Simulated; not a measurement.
Related calculations, starting from BP (honeycomb monolayer).

The cell holds 2 atoms: 1 B and 1 P. Cell: a = 3.213 Å, b = 3.213 Å, c = 23.200 Å, α = 90.0°, β = 90.0°, γ = 120.0°. Vacuum lies along c.

```xyz
2
Lattice="3.2134 0.0000 0.0000 -1.6067 2.7829 0.0000 0.0000 0.0000 23.2000" Properties=species:S:1:pos:R:3
B     0.0000    1.8553   11.6000
P     1.6067    0.9276   11.6000
```

The structure was relaxed with PBE. The runs that relaxed it are not among those shown.

G0W0 on PBE, 6×6×1 mesh, PAW set soft_1 files, bands and screening cutoff raised together. Program: an electronic-structure code.

| run | 1000 / bands | G0W0 gap (eV) |
| --- | --- | --- |
| 742 bands, 135 eV | 1.348 | 1.394 |
| 406 bands, 90 eV | 2.463 | 1.384 |
| 70 bands, 27 eV | 14.29 | 1.355 |

Question: Fit the values against 1000 / bands by a straight line and predict the withheld run, 190 bands, 54 eV (1000 / bands = 5.263). How good is the prediction?

Least squares: the means are x = 6.032 and y = 1.378 eV; Σ(x − x̄)(y − ȳ) = -0.288 and Σ(x − x̄)² = 102.8, so the slope is -0.002802.

G0W0: 1.394 −0.00280 x eV, with an r.m.s. residual of 0.002 eV. It predicts 1.380 eV; the run gave 1.370 eV, a miss of −0.010 eV, 26 % of the range of the series.

With all rows in place the slope between neighbours lies between -0.00825 and -0.00169, so the series is no line and its intercept is not to be trusted; the two rows nearest to it give 1.405 eV.

Limits: not at the basis limit; coarse mesh for a sheet.

[Paths, hosts, dates, memory and timing lines, banners, echoed tables and standing remarks are left out of the program output.]

Measured cost of this study's runs, whether or not they are used above (G0W0, PBE, BP, 2 atoms, k-mesh 6×6×1, cutoff 420 eV, contour deformation), all on 4 threads of Arm Neoverse V1, shared host:

| empty bands | screening cutoff | wall time |
| --- | --- | --- |
| 402 | 90 eV | 91 s |
| 186 | 54 eV | 20 s |
| 66 | 27 eV | 5.5 s |
| 738 | 135 eV | 5.4 min |

[Logs are printed without paths, hosts, clocks, repeated set-up lines and the standing remarks that a program may print on its own settings, such as how far it seeks lower states.]

[Runs of the session that timed out or met a known fault of the program may be left out.]

[Cells called generated may have been cut or substituted from an entry of the Crystallography Open Database or the Materials Project.]

[Hosts, paths, dates, database ids (printed as entryN), source tags and the programs' standing remarks are cut or masked in the printed files.]
